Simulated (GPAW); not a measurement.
# Ballistic transport through a Fe chain with a Si atom bridging one bond, cheap and dear

Wanted: the zero-bias transmission of a Fe chain with a Si atom bridging one bond on a ladder of levels, with run times.

Method: GPAW LCAO, PAW setups; Landauer transmission from Green's functions with principal layers (ASE), zero bias, in GPAW 26.7.0.

**1. Set-up**

The cell holds 11 atoms: 10 Fe and 1 Si. Cell: a = 9.000 Å, b = 9.000 Å, c = 22.800 Å, α = 90.0°, β = 90.0°, γ = 90.0°. Regions: left lead, 5 atoms (5 Fe); channel, 1 atom (1 Si); right lead, 5 atoms (5 Fe). Vacuum lies along a and b. The structure is stacked along c, and the current runs across the ab planes.

**2. Double-zeta polarised basis**

Localised orbitals split the wire into layers that couple to their neighbours alone, which is what the Green's function method needs; double zeta with polarisation is the usual level for numbers.

run.py

```python
import json
import numpy as np
from ase import Atoms
from ase.transport.calculators import TransportCalculator
from gpaw import GPAW, FermiDirac
from gpaw.lcao.tools import get_lcao_hamiltonian
from scipy.linalg import eigh

# The junction with lead layers at both ends, along the third cell vector
device = Atoms(
    ['Fe', 'Fe', 'Fe', 'Fe', 'Fe', 'Si', 'Fe', 'Fe', 'Fe', 'Fe', 'Fe'],
    positions=[
        [4.50000, 4.50000, 1.13000],
        [4.50000, 4.50000, 3.39000],
        [4.50000, 4.50000, 5.65000],
        [4.50000, 4.50000, 7.91000],
        [4.50000, 4.50000, 10.17000],
        [6.35255, 4.50000, 11.40000],
        [4.50000, 4.50000, 12.63000],
        [4.50000, 4.50000, 14.89000],
        [4.50000, 4.50000, 17.15000],
        [4.50000, 4.50000, 19.41000],
        [4.50000, 4.50000, 21.67000]],
    cell=[[9.0, 0.0, 0.0], [0.0, 9.0, 0.0], [0.0, 0.0, 22.8]],
    pbc=True,
    magmoms=[3.0, 3.0, 3.0, 3.0, 3.0, 0.0, 3.0, 3.0, 3.0, 3.0, 3.0])

# One principal layer of the lead: the first 3 atoms of the device
lead = Atoms(
    ['Fe', 'Fe', 'Fe'],
    positions=[
        [4.50000, 4.50000, 1.13000],
        [4.50000, 4.50000, 3.39000],
        [4.50000, 4.50000, 5.65000]],
    cell=[[9.0, 0.0, 0.0], [0.0, 9.0, 0.0], [0.0, 0.0, 6.78]],
    pbc=True,
    magmoms=[3.0, 3.0, 3.0])

settings = dict(mode='lcao', basis='dzp', xc='PBE', h=0.18,
                occupations=FermiDirac(0.1), maxiter=250,
                mixer=dict(beta=0.05, nmaxold=8, weight=100.0),
                convergence=dict(density=0.0001))
energies = np.arange(-3, 3 + 1e-9, 0.075)
eta = 0.0001
n1, n2 = 1, 1
# k and -k transmit alike, so half of the mesh across the current serves
mesh = [(i, j) for i in range(n1) for j in range(n2) if (i, j) <= (-i % n1, -j % n2)]
weights = np.array([1 if (i, j) == (-i % n1, -j % n2) else 2 for i, j in mesh]) / (n1 * n2)

# [... helper functions left out ...]
fermi_lead = ground_state(lead, (1, 1, 17), 'lead.txt')
fermi_device = ground_state(device, (1, 1, 4), 'device.txt')
# [... loop over the mesh left out, but for ...]
        # Shift the lead onto the potential of the device's first layer
        shift = ((H[:, 0, 0] - H0[:, 0, 0]) / S0[0, 0]).real.mean()
# [...]
kT = 8.617333e-5 * 77
bias = [0.1, 0.2, 0.5, 1.0, 1.5, 2.0]
# [... integrals and printing left out ...]
```

Command:

```
$ OMP_NUM_THREADS=1 OPENBLAS_NUM_THREADS=1 python run.py
```

Log:

```text
basis functions: device 163, principal layer 45
Fermi level: lead -1.7343 eV, device -1.8786 eV; lead shifted by 0.0245 eV
largest coupling past the next layer 5.77e-05 eV, largest misfit of the first layer 0.134 eV
  E-E_F (eV)   T up        T down      [channel counts left out]
    -3.000    3.4340e+00  2.1441e-01
    -2.925    3.8442e+00  2.5140e-01
    -2.850    3.1123e+00  2.8983e-01
    -2.775    3.0478e+00  3.2673e-01
    -2.700    3.5140e+00  3.6638e-01
    -2.625    3.7999e+00  4.0182e-01
    -2.550    3.5689e+00  4.3290e-01
    -2.475    3.5437e+00  4.5748e-01
    -2.400    3.5470e+00  4.7310e-01
    -2.325    3.5803e+00  4.7682e-01
    -2.250    3.6270e+00  4.6513e-01
    -2.175    3.6813e+00  4.3387e-01
    -2.100    3.7376e+00  3.7897e-01
    -2.025    3.7887e+00  2.9909e-01
    -1.950    3.8277e+00  2.0118e-01
    -1.875    3.8501e+00  1.0560e-01
[...]
2.475    3.8784e-01  2.0869e-01
     2.550    4.8592e-01  1.5835e-01
     2.625    5.7274e-01  9.2638e-02
     2.700    6.4609e-01  3.3301e-02
     2.775    7.0637e-01  1.5287e-03
     2.850    7.5520e-01  1.3324e-02
     2.925    7.9453e-01  7.1916e-02
     3.000    8.2621e-01  1.6603e-01
conductance at 77 K: 1.9808 G0 a cell; thermopower -0.6984 uV/K
current from the zero-bias T(E) at 0.1 V: 15.396 uA
current from the zero-bias T(E) at 0.2 V: 30.949 uA
current from the zero-bias T(E) at 0.5 V: 81.315 uA
current from the zero-bias T(E) at 1.0 V: 170.36 uA
current from the zero-bias T(E) at 1.5 V: 249.83 uA
current from the zero-bias T(E) at 2.0 V: 316.22 uA
```

It took 5 min on 1 thread of Arm Neoverse V1, shared host; peak memory 1.4 GiB.

Numbers from this step:

- conductance: 1.981 G₀
- largest coupling past the next principal layer: 5.77e-5 eV
- largest misfit of the first principal layer: 0.1343 eV
- shift that aligns the lead: 0.02447 eV
- basis functions of the junction: 163
- basis functions of a principal layer: 45
- transmission at the Fermi level, spin up: 0.9942
- transmission at the Fermi level, spin down: 2.961

Each spin. The transmission, zone mean by energy, zero at the Fermi level:

```
energy (eV)  T, spin up  T, spin down
      -3.00        3.43         0.214
      -2.92        3.84         0.251
      -2.77        3.05         0.327
      -2.55        3.57         0.433
      -2.40        3.55         0.473
      -2.17        3.68         0.434
      -1.95        3.83         0.201
      -1.73        3.85       0.00903
      -1.57        3.85        0.0216
      -1.43        3.86         0.711
      -1.35        3.81         0.993
      -1.12        1.98          1.46
      -0.90       0.999          1.84
      -0.75       0.999          2.22
      -0.53       0.998          2.69
      -0.30       0.997          2.88
      -0.07       0.995          2.90
       0.00       0.994          2.96
       0.07       0.994          3.13
       0.30       0.993          4.50
       0.53       0.993          4.12
       0.75       0.996          3.04
       0.90       0.999          2.95
       1.12       0.994          2.66
       1.35       0.888          1.97
       1.57       0.308          1.92
       1.73      0.0316          1.72
       1.95      4.2e-4         0.983
       2.17      0.0478         0.909
       2.40       0.285         0.216
       2.55       0.486         0.158
       2.77       0.706       0.00153
       3.00       0.826         0.166
```

Not self-consistent under bias; the bias window is split evenly. The current through one cell, from the zero-bias transmission by bias:

```
bias (V)  current through one cell, from the zero-bias transmission (μA)
   0.100                                                            15.4
   0.200                                                            30.9
   0.500                                                            81.3
   1.000                                                             170
   1.500                                                             250
   2.000                                                             316
```

Transmission of the three most open eigenchannels against energy, zero at the Fermi level:

```
energy (eV)  channel 1 up  channel 2 up  channel 3 up  channel 1 down  channel 2 down  channel 3 down
     -3.000         0.980         0.973         0.845           0.214               0               0
     -2.475         0.989         0.964         0.913           0.457               0               0
     -2.025         0.984         0.974         0.933           0.299               0               0
     -1.500         0.998         0.988         0.949           0.188         6.8e-12               0
     -0.975         0.998       5.7e-11       3.7e-11           0.998           0.609          0.0377
     -0.525         0.998             0             0           0.997           0.824           0.598
      0.000         0.994             0             0           0.988           0.783           0.708
      0.525         0.993             0             0           0.959           0.942           0.853
      0.975         0.999             0             0           0.974           0.954           0.849
      1.500         0.554             0             0           0.985           0.911          0.0182
      2.025       0.00339             0             0           0.985         1.7e-10         2.0e-11
      2.475         0.388             0             0           0.209               0               0
      3.000         0.826             0             0           0.166               0               0
```

Site moment by atom:

```
atom  site moment (μB)
 Fe1              3.11
 Fe2              3.10
 Fe3              3.11
 Fe4              3.08
 Fe5              2.70
 Si6             -0.24
 Fe7              2.70
 Fe8              3.08
 Fe9              3.11
Fe10              3.10
Fe11              3.11
```

Couplings past the next layer reach 5.8e-5 eV, small enough to drop; the matrix elements of the cell's first layer differ from the bulk lead's by up to 0.13 eV. That layer keeps its own values in the calculation, and only beyond it is the lead taken as perfect. The Fermi levels of lead and junction count from different zeros of potential, one for each periodic cell; with both set to zero, the small remaining shift is what aligns them. By hand: G = 1.981 × 77.48 μS = 153 μS, a resistance of 6.52 kΩ; at 0.1 V a linear junction would pass 15.3 μA, and the integral over the bias window gives 15.4 μA.

**3. Single-zeta polarised basis**

One radial function a shell plus polarisation makes the matrices smaller; the question is what that costs.

Changes to run.py since step 2:

```diff
@@ -38,3 +38,3 @@
 
-settings = dict(mode='lcao', basis='dzp', xc='PBE', h=0.18,
+settings = dict(mode='lcao', basis='szp(dzp)', xc='PBE', h=0.18,
                 occupations=FermiDirac(0.1), maxiter=250,
```

Log:

```text
basis functions: device 99, principal layer 27
Fermi level: lead -0.0826 eV, device -0.4519 eV; lead shifted by 0.0481 eV
largest coupling past the next layer 5.85e-05 eV, largest misfit of the first layer 0.107 eV
  E-E_F (eV)   T up        T down      [channel counts left out]
    -3.000    2.6260e+00  1.5556e-01
    -2.925    2.8802e+00  1.7142e-01
    -2.850    3.4520e+00  1.8413e-01
    -2.775    3.6985e+00  1.9260e-01
    -2.700    3.7105e+00  1.9585e-01
    -2.625    3.7930e+00  1.9306e-01
    -2.550    3.7844e+00  1.8371e-01
    -2.475    3.7571e+00  1.6770e-01
    -2.400    3.7340e+00  1.4562e-01
    -2.325    3.7328e+00  1.1894e-01
    -2.250    3.7554e+00  9.0147e-02
    -2.175    3.7913e+00  6.2548e-02
    -2.100    3.8276e+00  3.9553e-02
    -2.025    3.8508e+00  2.3594e-02
    -1.950    3.8574e+00  1.5469e-02
    -1.875    3.8477e+00  1.5807e-02
[...]
2.475    1.2732e-01  5.1287e-01
     2.550    1.9651e-01  4.3570e-01
     2.625    2.7291e-01  3.4951e-01
     2.700    3.5130e-01  2.5988e-01
     2.775    4.2740e-01  1.7344e-01
     2.850    4.9827e-01  9.7789e-02
     2.925    5.6231e-01  4.0456e-02
     3.000    6.1899e-01  7.2860e-03
conductance at 77 K: 1.9165 G0 a cell; thermopower -0.1666 uV/K
current from the zero-bias T(E) at 0.1 V: 14.818 uA
current from the zero-bias T(E) at 0.2 V: 29.529 uA
current from the zero-bias T(E) at 0.5 V: 74.999 uA
current from the zero-bias T(E) at 1.0 V: 158.11 uA
current from the zero-bias T(E) at 1.5 V: 237.22 uA
current from the zero-bias T(E) at 2.0 V: 301.22 uA
```

Wall time 2.7 min (1 thread); peak memory 1.4 GiB.

This step gave:

| Quantity | Value |
| --- | --- |
| conductance | 1.916 G₀ |
| largest coupling past the next principal layer | 5.85e-5 eV |
| largest misfit of the first principal layer | 0.1073 eV |
| shift that aligns the lead | 0.04813 eV |
| basis functions of the junction | 99 |
| basis functions of a principal layer | 27 |
| transmission at the Fermi level, spin up | 0.9920 |
| transmission at the Fermi level, spin down | 2.845 |

Each spin. Transmission, zone mean against energy, zero at the Fermi level:

```
energy (eV)  T, spin up  T, spin down
    -3.0000        2.63         0.156
    -2.7750        3.70         0.193
    -2.4750        3.76         0.168
    -2.2500        3.76        0.0901
    -2.0250        3.85        0.0236
    -1.9500        3.86        0.0155
    -1.7250        3.80         0.103
    -1.5000        3.62         0.959
    -1.2750        2.94         0.939
    -0.9750       0.998          1.46
    -0.7500       0.997          2.16
    -0.5250       0.996          2.54
    -0.2250       0.994          2.64
     0.0000       0.992          2.85
     0.2250       0.990          3.67
     0.3000       0.990          4.39
     0.5250       0.991          3.94
     0.7500       0.995          2.97
     0.9750       0.999          2.85
     1.2750       0.736          1.92
     1.5000      0.0237          1.91
     1.7250      0.0382          1.81
     2.0250      0.0180          1.00
     2.2500     0.00691         0.592
     2.4750       0.127         0.513
     2.7750       0.427         0.173
     3.0000       0.619       0.00729
```

Not self-consistent under bias; the bias window is split evenly. Current through one cell, from the zero-bias transmission against bias:

```
bias (V)  current through one cell, from the zero-bias transmission (μA)
   0.100                                                            14.8
   0.200                                                            29.5
   0.500                                                            75.0
   1.000                                                             158
   1.500                                                             237
   2.000                                                             301
```

The transmission of the three most open eigenchannels by energy, zero at the Fermi level:

```
energy (eV)  channel 1 up  channel 2 up  channel 3 up  channel 1 down  channel 2 down  channel 3 down
     -3.000         0.991         0.851         0.591           0.156               0               0
     -2.475         0.991         0.978         0.937           0.168               0               0
     -2.025         0.993         0.974         0.956          0.0236               0               0
     -1.500         0.999         0.971         0.957           0.959               0               0
     -0.975         0.998       6.5e-10       3.2e-10           0.947           0.277           0.215
     -0.525         0.996             0             0           0.959           0.877           0.410
      0.000         0.992             0             0           0.995           0.947           0.691
      0.525         0.991             0             0           0.992           0.943           0.914
      0.975         0.999             0             0           0.957           0.935           0.927
      1.500        0.0237             0             0           0.985           0.861          0.0623
      2.025        0.0180             0             0           0.991          0.0115          6.3e-4
      2.475         0.127             0             0           0.513               0               0
      3.000         0.619             0             0         0.00729               0               0
```

Site moment by atom:

```
atom  site moment (μB)
 Fe1              3.20
 Fe2              3.20
 Fe3              3.21
 Fe4              3.18
 Fe5              2.76
 Si6             -0.29
 Fe7              2.76
 Fe8              3.18
 Fe9              3.21
Fe10              3.20
Fe11              3.20
```

The conductance, 1.92 G₀, lies 3.2 % below that of the dzp run.

**4. Minimal basis**

The minimal basis is the cheapest rung: no second zeta and no polarisation.

Changes to run.py since step 3:

```diff
@@ -38,3 +38,3 @@
 
-settings = dict(mode='lcao', basis='szp(dzp)', xc='PBE', h=0.18,
+settings = dict(mode='lcao', basis='sz(dzp)', xc='PBE', h=0.18,
                 occupations=FermiDirac(0.1), maxiter=250,
```

Log:

```text
basis functions: device 64, principal layer 18
Fermi level: lead 0.2384 eV, device -0.2048 eV; lead shifted by 0.0560 eV
largest coupling past the next layer 5.86e-05 eV, largest misfit of the first layer 0.121 eV
  E-E_F (eV)   T up        T down      [channel counts left out]
    -3.000    2.8122e+00  6.7820e-02
    -2.925    2.9244e+00  6.3501e-02
    -2.850    3.3835e+00  5.6419e-02
[...]
2.925    3.4560e-01  1.0567e-01
     3.000    4.2056e-01  4.2388e-02
conductance at 77 K: 1.9773 G0 a cell; thermopower 0.1507 uV/K
current from the zero-bias T(E) at 0.1 V: 15.267 uA
current from the zero-bias T(E) at 0.2 V: 30.38 uA
current from the zero-bias T(E) at 0.5 V: 77.807 uA
current from the zero-bias T(E) at 1.0 V: 162.59 uA
current from the zero-bias T(E) at 1.5 V: 240.99 uA
current from the zero-bias T(E) at 2.0 V: 307.07 uA
```

It took 1.9 min on 1 thread; peak memory 1.3 GiB.

Numbers from this step:

* conductance: 1.977 G₀
* largest coupling past the next principal layer: 5.86e-5 eV
* largest misfit of the first principal layer: 0.1210 eV
* shift that aligns the lead: 0.05603 eV
* basis functions of the junction: 64
* basis functions of a principal layer: 18
* transmission at the Fermi level, spin up: 0.9954
* transmission at the Fermi level, spin down: 2.966

Each spin. Table of transmission, zone mean by energy, zero at the Fermi level:

```
energy (eV)  T, spin up  T, spin down
      -3.00        2.81        0.0678
      -2.85        3.38        0.0564
      -2.77        3.65        0.0469
      -2.70        2.89        0.0356
      -2.62        3.81        0.0236
      -2.55        3.77        0.0125
      -2.33        3.64       0.00216
      -2.17        3.68        0.0245
      -2.02        3.73        0.0554
      -1.88        3.76        0.0456
      -1.73        3.78        0.0986
      -1.57        3.41         0.977
      -1.35        2.84         0.807
      -1.20        1.64          1.03
      -1.05       0.999          1.52
      -0.90       0.999          1.93
      -0.75       0.999          2.37
      -0.60       0.998          2.57
      -0.38       0.997          2.66
      -0.23       0.996          2.78
      -0.07       0.996          2.93
       0.00       0.995          2.97
       0.07       0.995          2.88
       0.23       0.995          4.11
       0.38       0.995          4.19
       0.60       0.996          3.81
       0.75       0.999          2.84
       0.90       0.999          2.83
       1.05       0.983          2.76
       1.20       0.868          2.35
       1.35       0.418          1.88
       1.57     0.00623          1.74
       1.73      0.0723          1.47
       1.88      0.0970          1.11
       2.02      0.0768         0.998
       2.17      0.0362         0.858
       2.33     0.00368         0.834
       2.55      0.0352         0.622
       2.70       0.131         0.411
       2.85       0.270         0.194
       3.00       0.421        0.0424
```

The conductance equals that of the dzp run to 0.2 %.

(Part 1 of 3 ends here.)

[Logs are printed without paths, hosts, clocks, repeated set-up lines and the standing remarks that a program may print on its own settings, such as how far it seeks lower states.]

[Hosts, paths, dates, database ids (printed as entryN), source tags and the programs' standing remarks are cut or masked in the printed files.]
